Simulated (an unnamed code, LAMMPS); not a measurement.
# Amorphous 75SiO2-25GeO2 (mol %) (96 atoms): geometry optimisation, part 2 of 4

Wanted: the relaxed structure of amorphous 75SiO2-25GeO2 (mol %) (96 atoms) and its electronic structure.

unnamed code; Kohn-Sham DFT, PBE, PAW (set soft_2), plane waves.

The cell: 24 Si, 8 Ge and 64 O. The quench rate of 50 K/ps is many orders above laboratory rates. The network of bonds at the start is that of the classical potential that made the cell. Sampling is at Γ alone, for a cell whose shortest periodic width is 11 Å.

So far. Step 3 (Single point at the start): The r.m.s. force component of 0.79 eV/Å sets the starting point.

### 4. Cell and atoms relaxed

Cell and atoms are freed together, to release stress as well as forces.

File input.yaml:

```yaml
crystal:
  lattice:
    - [11.3683, 0.0, 0.0]
    - [0.0, 11.3683, 0.0]
    - [0.0, 0.0, 11.3683]
  atoms:
    [... the 96 atom lines of step 3 ...]
kpoints:
  mp_grid: { grid: [1, 1, 1] }
hamiltonian:
  xc: pbe
scf:
  occupations: { method: fermi_dirac, width: 0.025 }
output:
  forces: true
relax:
  f_tol: 0.04
  max_steps: 250
  cell: {}
```

Started as:

```console
dft run input.yaml --threads 4 --pin off --max-ram 8192MiB --backend cpu --events-out ev --progress --plain --runs-dir out
```

Numbers of over 12 decimals in the logs are rounded to 6 here.

The log of the run:

```text
[...]
Crystal: 96 atoms, lattice volume = 1469.219 Å³
Basis set: ecut = 420 eV, 28545 PW (Γ), exchange–correlation on 160×160×160 points (8 copies of the dense FFT grid, shifted against one another)
Bands: 392, of which v1, the nominal top of the filled ones, is band 296 counted from 1 (295 counted from 0)
Symmetry: 1 space group operations
[...]
k-points: 1
[...]
SCF iter   1: F=—  HF=-86002.617079 eV  |F-HF|=—  |Δ(HF+E_count)|=         —  Δρ=2.23e-3  dr2=8.57e-2  ethr=1.77e-3  ⟨swp⟩=6.0  Hψ=1682  notcnv=0  defer=86
[...]
SCF iter   9: F=-86002.614425 eV  HF=-86002.614425 eV  |F-HF|=1.76e-8  |Δ(HF+E_count)|=   2.19e-8  Δρ=1.66e-6  dr2=3.50e-8  ethr=1.69e-11  ⟨swp⟩=4.0  Hψ=1154  notcnv=0
SCF 1 converged in 9 iterations: F = -86002.614425 eV  dr2 = 3.50e-8
[...]
relax step   1: F+E_penalty+E_count = -86002.61442485 eV  Δ(F+E_penalty+E_count) = +0.000e0 eV  max|allowed force component| = 2.914e0 eV/Å  Δτ_max = 0.0000 Å  P = +3.976 GPa  Ω = 1469.219 Å³  (9 SCF iters, dr2 threshold 1.00e-7 eV, accepted)
[... from here on, the SCF cycles and remarks between the steps are left out ...]
relax step   2: F+E_penalty+E_count = -86004.81899480 eV  Δ(F+E_penalty+E_count) = -2.205e0 eV  max|allowed force component| = 1.960e0 eV/Å  Δτ_max = 0.0674 Å  P = +2.040 GPa  Ω = 1479.772 Å³  energy of the carried Pulay correction = -3.598e-2 eV  (7 SCF iters, dr2 threshold 9.60e-6 eV, accepted)
relax step   3: F+E_penalty+E_count = -86007.41623757 eV  Δ(F+E_penalty+E_count) = -2.597e0 eV  max|allowed force component| = 5.648e-1 eV/Å  Δτ_max = 0.1966 Å  P = -0.298 GPa  Ω = 1461.417 Å³  energy of the carried Pulay correction = +2.676e-2 eV  (8 SCF iters, dr2 threshold 9.60e-6 eV, accepted)
relax step   4: F+E_penalty+E_count = -86008.05380063 eV  Δ(F+E_penalty+E_count) = -6.376e-1 eV  max|allowed force component| = 1.847e-1 eV/Å  Δτ_max = 0.2000 Å  P = -0.124 GPa  Ω = 1437.292 Å³  energy of the carried Pulay correction = +1.104e-1 eV  (8 SCF iters, dr2 threshold 9.60e-6 eV, accepted)
relax step   5: F+E_penalty+E_count = -86008.18746665 eV  Δ(F+E_penalty+E_count) = -1.337e-1 eV  max|allowed force component| = 2.395e-1 eV/Å  Δτ_max = 0.2000 Å  P = +0.079 GPa  Ω = 1427.717 Å³  energy of the carried Pulay correction = +1.440e-1 eV  (8 SCF iters, dr2 threshold 2.13e-6 eV, accepted)
relax step   6: F+E_penalty+E_count = -86008.20756336 eV  Δ(F+E_penalty+E_count) = -2.010e-2 eV  max|allowed force component| = 1.758e-1 eV/Å  Δτ_max = 0.2000 Å  P = -0.031 GPa  Ω = 1427.386 Å³  energy of the carried Pulay correction = +1.452e-1 eV  (8 SCF iters, dr2 threshold 3.59e-6 eV, accepted)
relax step   7: F+E_penalty+E_count = -86008.22502090 eV  Δ(F+E_penalty+E_count) = -1.746e-2 eV  max|allowed force component| = 1.072e-1 eV/Å  Δτ_max = 0.2000 Å  P = -0.009 GPa  Ω = 1426.261 Å³  energy of the carried Pulay correction = +1.492e-1 eV  (8 SCF iters, dr2 threshold 1.93e-6 eV, accepted)
relax step   8: F+E_penalty+E_count = -86008.22394930 eV  Δ(F+E_penalty+E_count) = +1.072e-3 eV  max|allowed force component| = 2.955e-1 eV/Å  Δτ_max = 0.1951 Å  P = -0.291 GPa  Ω = 1425.837 Å³  energy of the carried Pulay correction = +1.507e-1 eV  (8 SCF iters, dr2 threshold 7.18e-7 eV, rejected (line search))
relax step   9: F+E_penalty+E_count = -86008.23943649 eV  Δ(F+E_penalty+E_count) = -1.442e-2 eV  max|allowed force component| = 7.260e-2 eV/Å  Δτ_max = 0.0976 Å  P = +0.001 GPa  Ω = 1425.584 Å³  energy of the carried Pulay correction = +1.515e-1 eV  (12 SCF iters, accepted)
relax step  10: F+E_penalty+E_count = -86008.25147647 eV  Δ(F+E_penalty+E_count) = -1.204e-2 eV  max|allowed force component| = 7.412e-2 eV/Å  Δτ_max = 0.0963 Å  P = -0.038 GPa  Ω = 1425.262 Å³  energy of the carried Pulay correction = +1.527e-1 eV  (7 SCF iters, dr2 threshold 3.29e-7 eV, accepted)
relax step  11: F+E_penalty+E_count = -86008.26645301 eV  Δ(F+E_penalty+E_count) = -1.498e-2 eV  max|allowed force component| = 9.675e-2 eV/Å  Δτ_max = 0.1448 Å  P = -0.046 GPa  Ω = 1424.129 Å³  energy of the carried Pulay correction = +1.567e-1 eV  (8 SCF iters, dr2 threshold 3.43e-7 eV, accepted)
relax step  12: F+E_penalty+E_count = -86008.28122984 eV  Δ(F+E_penalty+E_count) = -1.478e-2 eV  max|allowed force component| = 3.580e-2 eV/Å  Δτ_max = 0.0897 Å  P = -0.010 GPa  Ω = 1422.949 Å³  energy of the carried Pulay correction = +1.608e-1 eV  (8 SCF iters, dr2 threshold 5.85e-7 eV, accepted)
relax step  13: F+E_penalty+E_count = -86008.28555864 eV  Δ(F+E_penalty+E_count) = -4.329e-3 eV  max|allowed force component| = 5.655e-2 eV/Å  Δτ_max = 0.0521 Å  P = -0.037 GPa  Ω = 1421.978 Å³  energy of the carried Pulay correction = +1.643e-1 eV  (11 SCF iters, accepted)
relax step  14: F+E_penalty+E_count = -86008.27672015 eV  Δ(F+E_penalty+E_count) = +8.838e-3 eV  max|allowed force component| = 2.814e-1 eV/Å  Δτ_max = 0.0432 Å  P = +0.031 GPa  Ω = 1421.958 Å³  energy of the carried Pulay correction = +1.643e-1 eV  (8 SCF iters, dr2 threshold 2.00e-7 eV, rejected (line search))
relax step  15: F+E_penalty+E_count = -86008.28651621 eV  Δ(F+E_penalty+E_count) = -9.576e-4 eV  max|allowed force component| = 8.845e-3 eV/Å  Δτ_max = 0.0198 Å  P = -0.000 GPa  Ω = 1422.191 Å³  energy of the carried Pulay correction = +1.635e-1 eV  (11 SCF iters, accepted)
relax step  16: F+E_penalty+E_count = -86008.23204748 eV  Δ(F+E_penalty+E_count) = +5.447e-2 eV  max|allowed force component| = 8.910e-3 eV/Å  Δτ_max = 0.0000 Å  P = -0.120 GPa  Ω = 1422.191 Å³  stress off target by 3.13e-1 GPa  SCF on the basis re-selected at this cell (its energy is not comparable with the rows above)  (9 SCF iters)
relax step  17: F+E_penalty+E_count = -86008.25225133 eV  Δ(F+E_penalty+E_count) = -2.020e-2 eV  max|allowed force component| = 1.581e-2 eV/Å  Δτ_max = 0.0244 Å  P = +0.035 GPa  Ω = 1417.927 Å³  energy of the carried Pulay correction = +1.406e-2 eV  (8 SCF iters, dr2 threshold 2.45e-7 eV, accepted)
relax step  18: F+E_penalty+E_count = -86008.25002118 eV  Δ(F+E_penalty+E_count) = +2.230e-3 eV  max|allowed force component| = 5.910e-3 eV/Å  Δτ_max = 0.0092 Å  P = -0.002 GPa  Ω = 1418.773 Å³  energy of the carried Pulay correction = +1.127e-2 eV  (8 SCF iters, dr2 threshold 1.33e-8 eV, accepted)
relax step  19: F+E_penalty+E_count = -86008.23899763 eV  Δ(F+E_penalty+E_count) = +1.102e-2 eV  max|allowed force component| = 5.960e-3 eV/Å  Δτ_max = 0.0000 Å  P = -0.011 GPa  Ω = 1418.773 Å³  stress off target by 3.30e-2 GPa  SCF on the basis re-selected at this cell (its energy is not comparable with the rows above)  (6 SCF iters)
[...]
SCF converged after 6 iterations
Free energy (F): -86008.238998 eV
[...]
Internal energy: -86008.238998 eV  (E = F + TS)
E sigma→0 (E₀):  -86008.238998 eV
Fermi energy:    3.680133 eV
[...]
--- Forces (eV/Å), atoms counted from 1 ---
  atom   1  Si     0.00188508    -0.00153856     0.00237093
  atom   2  Si    -0.00489940    -0.00223879     0.00490590
  atom   3  Si     0.00214445    -0.00105094     0.00053524
  atom   4  Si    -0.00084890    -0.00105219     0.00080560
  atom   5  Si    -0.00032599     0.00223630    -0.00023886
  atom   6  Si    -0.00100090    -0.00048215     0.00112386
  atom   7  Si     0.00321395     0.00221381     0.00106404
  atom   8  Si     0.00006318    -0.00088762     0.00192045
  atom   9  Si    -0.00059033     0.00162511     0.00128564
  atom  10  Si     0.00102893    -0.00113076    -0.00218873
  atom  11  Si    -0.00011369     0.00039061    -0.00276646
  atom  12  Si    -0.00241086    -0.00106095     0.00292956
  atom  13  Si    -0.00088500    -0.00166755     0.00053007
  atom  14  Si    -0.00056372    -0.00069057     0.00083314
[...]
atom  95  O     -0.00035565     0.00041944    -0.00105472
  atom  96  O      0.00075007     0.00094372     0.00007489
  max |Σ_I F_I| component: 7.87e-6 eV/Å
--- Stress (GPa, compression-positive) ---
       -0.031320       0.001043       0.007361
        0.001044      -0.010182      -0.009223
        0.007361      -0.009224       0.007796
  P = ⅓ Tr σ = -0.0112 GPa (-0.112 kbar)
--- Relaxed structure (17 steps of the walk, 15 accepted, 2 SCFs on fresh bases) ---
  F+E_penalty+E_count = -86008.23899763 eV   max|allowed force component| = 5.960e-3 eV/Å   (the final SCF, on the basis selected at the relaxed cell)
  cell:  # Å, volume = 1418.7727 Å³
    - [10.852292, 0.00299874, 0.175065]
    - [0.00299874, 11.334075, -0.111358]
    - [0.175065, -0.111358, 11.538592]
  atoms:
    - { symbol: Si, position: [0.118548, 0.821983, 0.603903] }
    - { symbol: Si, position: [0.636603, 0.484087, 0.953229] }
    - { symbol: Si, position: [0.334139, 0.205648, 0.051160] }
    - { symbol: Si, position: [0.277942, 0.691747, 0.000847263] }
[...]
- { symbol: O, position: [0.626467, 0.510753, 0.610614] }
```

Elapsed: 2.3 min, on 4 threads of Intel Xeon 6975P-C (Granite Rapids), shared host; peak memory 2 GiB.

Relaxation path:

| step | energy less that of the first step (eV) | largest force component (eV/Å) | pressure (GPa) | volume (Å³) |
| --- | --- | --- | --- | --- |
| 1 | 0.0000 | 2.9142 | 3.98 | 1469.22 |
| 2 | -2.2046 | 1.9601 | 2.04 | 1479.77 |
| 3 | -4.8018 | 0.5648 | -0.30 | 1461.42 |
| 4 | -5.4394 | 0.1847 | -0.12 | 1437.29 |
| 5 | -5.5730 | 0.2395 | 0.08 | 1427.72 |
| 6 | -5.5931 | 0.1758 | -0.03 | 1427.39 |
| 7 | -5.6106 | 0.1072 | -0.01 | 1426.26 |
| 8 | -5.6095 | 0.2955 | -0.29 | 1425.84 |
| 9 | -5.6250 | 0.0726 | 0.00 | 1425.58 |
| 10 | -5.6371 | 0.0741 | -0.04 | 1425.26 |
| 11 | -5.6520 | 0.0968 | -0.05 | 1424.13 |
| 12 | -5.6668 | 0.0358 | -0.01 | 1422.95 |
| 13 | -5.6711 | 0.0566 | -0.04 | 1421.98 |
| 14 | -5.6623 | 0.2814 | 0.03 | 1421.96 |
| 15 | -5.6721 | 0.0088 | 0.00 | 1422.19 |
| 16* | -5.6176 | 0.0089 | -0.12 | 1422.19 |
| 17 | -5.6378 | 0.0158 | 0.03 | 1417.93 |
| 18 | -5.6356 | 0.0059 | 0.00 | 1418.77 |
| 19* | -5.6246 | 0.0060 | -0.01 | 1418.77 |

Relaxation steps marked * repeat the geometry before them on a plane-wave basis chosen anew for their cell, so energy and pressure can jump there. Relaxation steps 8, 14 were tried and not accepted.

| cell as run | before | after | change |
| --- | --- | --- | --- |
| a (Å) | 11.368 | 10.854 | -4.5 % |
| b (Å) | 11.368 | 11.335 | -0.3 % |
| c (Å) | 11.368 | 11.540 | +1.5 % |
| α (°) | 90.00 | 91.12 | +1.2 % |
| β (°) | 90.00 | 88.21 | -2.0 % |
| γ (°) | 90.00 | 89.98 | -0.0 % |
| volume (Å³/atom) | 15.30 | 14.78 | -3.4 % |

The atoms that moved most (Å, as changes of fractional coordinates times the final cell):

| atom | dx | dy | dz | length |
| --- | --- | --- | --- | --- |
| O59 | 0.585 | 0.174 | -0.122 | 0.622 |
| O35 | 0.116 | -0.227 | -0.422 | 0.493 |
| O93 | -0.388 | 0.228 | -0.195 | 0.491 |
| O55 | 0.143 | -0.464 | 0.021 | 0.486 |
| O89 | -0.327 | -0.283 | 0.143 | 0.456 |
| O64 | -0.161 | -0.336 | 0.236 | 0.441 |
| O67 | -0.189 | -0.361 | 0.166 | 0.440 |
| O69 | 0.115 | 0.179 | 0.373 | 0.429 |

The relaxation changed the energy by -58.6 meV/atom, and atoms moved by 0.28 Å r.m.s., 0.62 Å at most.

### 5. Local order after relaxation

Bonds before and after, by the cutoffs listed below:

| pair | bonds before | bonds after | mean before (Å) | mean after (Å) | spread before (Å) | spread after (Å) |
| --- | --- | --- | --- | --- | --- | --- |
| O-Si | 96 | 96 | 1.618 | 1.635 | 0.029 | 0.014 |
| O-Ge | 32 | 32 | 1.727 | 1.764 | 0.014 | 0.012 |

Density 2.67 g/cm³, 14.78 Å³ an atom.

g(r), total and by pair (bins of 0.2 Å):

| r (Å) | total | O-O | O-Si | O-Ge | Si-Si | Si-Ge | Ge-Ge |
| --- | --- | --- | --- | --- | --- | --- | --- |
| 1.60 | 4.42 | 0.00 | 13.25 | 0.00 | 0.00 | 0.00 | 0.00 |
| 1.80 | 1.25 | 0.00 | 0.00 | 11.25 | 0.00 | 0.00 | 0.00 |
| 2.00 | 0.00 | 0.00 | 0.00 | 0.00 | 0.00 | 0.00 | 0.00 |
| 2.20 | 0.00 | 0.00 | 0.00 | 0.00 | 0.00 | 0.00 | 0.00 |
| 2.40 | 0.00 | 0.00 | 0.00 | 0.00 | 0.00 | 0.00 | 0.00 |
| 2.60 | 1.86 | 4.18 | 0.00 | 0.00 | 0.00 | 0.00 | 0.00 |
| 2.80 | 1.27 | 2.65 | 0.00 | 0.28 | 0.96 | 0.00 | 0.00 |
| 3.00 | 0.81 | 1.01 | 0.08 | 0.24 | 3.25 | 2.58 | 0.00 |
| 3.20 | 0.90 | 0.65 | 0.61 | 0.21 | 3.10 | 4.35 | 1.75 |
| 3.40 | 0.64 | 0.43 | 0.94 | 0.76 | 0.18 | 0.27 | 4.65 |
| 3.60 | 1.03 | 0.78 | 1.45 | 1.62 | 0.00 | 0.45 | 0.00 |
| 3.80 | 0.69 | 0.44 | 1.20 | 0.54 | 0.14 | 0.40 | 1.24 |
| 4.00 | 0.89 | 0.39 | 1.44 | 1.60 | 0.61 | 0.35 | 0.00 |
| 4.20 | 1.31 | 0.69 | 2.13 | 2.12 | 0.56 | 0.66 | 0.00 |
| 4.40 | 1.19 | 1.18 | 1.16 | 1.66 | 0.70 | 1.06 | 0.88 |
| 4.60 | 0.85 | 0.96 | 0.58 | 0.84 | 1.21 | 0.98 | 2.46 |
| 4.80 | 1.06 | 1.46 | 0.57 | 0.43 | 1.61 | 1.53 | 1.49 |
| 5.00 | 1.21 | 1.54 | 0.93 | 0.79 | 1.50 | 1.05 | 0.00 |
| 5.20 | 1.13 | 1.42 | 0.82 | 0.78 | 1.38 | 1.20 | 0.00 |

Bonds by pair of elements; cutoffs follow the first minimum of g(r), held within bounds set by covalent radii, and pairs that aren't listed don't count as bonded:

| pair A-B | cutoff (Å) | bonds | mean length (Å) | spread (Å) | shortest (Å) | B about A | A about B |
| --- | --- | --- | --- | --- | --- | --- | --- |
| O-Si | 2.08 | 96 | 1.64 | 0.014 | 1.6 | 1.5 | 4 |
| O-Ge | 2.17 | 32 | 1.76 | 0.012 | 1.74 | 0.5 | 4 |

How many atoms have how many bonded neighbours:

| element | mean | 2 | 4 |
| --- | --- | --- | --- |
| Ge | 4 | 0 | 8 |
| O | 2 | 64 | 0 |
| Si | 4 | 0 | 24 |

Bond angles (no mean is given where the spread exceeds 20°):

| angle | count | mean (°) | spread (°) |
| --- | --- | --- | --- |
| O-Si-O | 144 | 110 | 4.2 |
| O-Ge-O | 48 | 110 | 7.5 |
| Si-O-Si | 36 | 144 | 15.7 |
| Ge-O-Si | 24 | 135 | 9.9 |
| Ge-O-Ge | 4 | 143 | 10.1 |

Oxygen atoms by the number of network formers (Si, P, Ge, B, Al, As, Ga) bound to them:

| network formers bound to O | O atoms | per cent |
| --- | --- | --- |
| 0 | 0 | 0 |
| 1 | 0 | 0 |
| 2 | 64 | 100 |

Network units: each former by its oxygen neighbours and how many of them bridge to another former:

| former | O neighbours | bridging O | atoms |
| --- | --- | --- | --- |
| Si | 4 | 4 | 24 |
| Ge | 4 | 4 | 8 |

Rings of the network by King's shortest-path rule, up to 12 atoms, one path for each pair of neighbours; H, halogens, alkali and alkaline-earth atoms are left out, and the last column divides by all other atoms, bonded or not:

| ring size (atoms) | rings | per network atom |
| --- | --- | --- |
| 6 | 1 | 0.01 |
| 8 | 5 | 0.052 |
| 10 | 10 | 0.104 |
| 12 | 14 | 0.146 |

By these cutoffs all Ge atoms have 4, all O atoms have 2 and all Si atoms have 4 bonded neighbours. The O-Si-O angle averages 110° with a spread of 4°. 100 % of the oxygens bridge two formers (Si and Ge) and 0 % are non-bridging. The commonest Si unit has 4 oxygens, 4 of them shared with other formers (24 of 24 atoms). Rings of 12 atoms are the most common (47 % of those counted); sizes run from 6 to 12, where the search stops.

(Part 2 of 4 ends here.)

[Logs are printed without paths, hosts, clocks, repeated set-up lines and the standing remarks that a program may print on its own settings, such as how far it seeks lower states.]

[Hosts, paths, dates, database ids (printed as entryN), source tags and the programs' standing remarks are cut or masked in the printed files.]
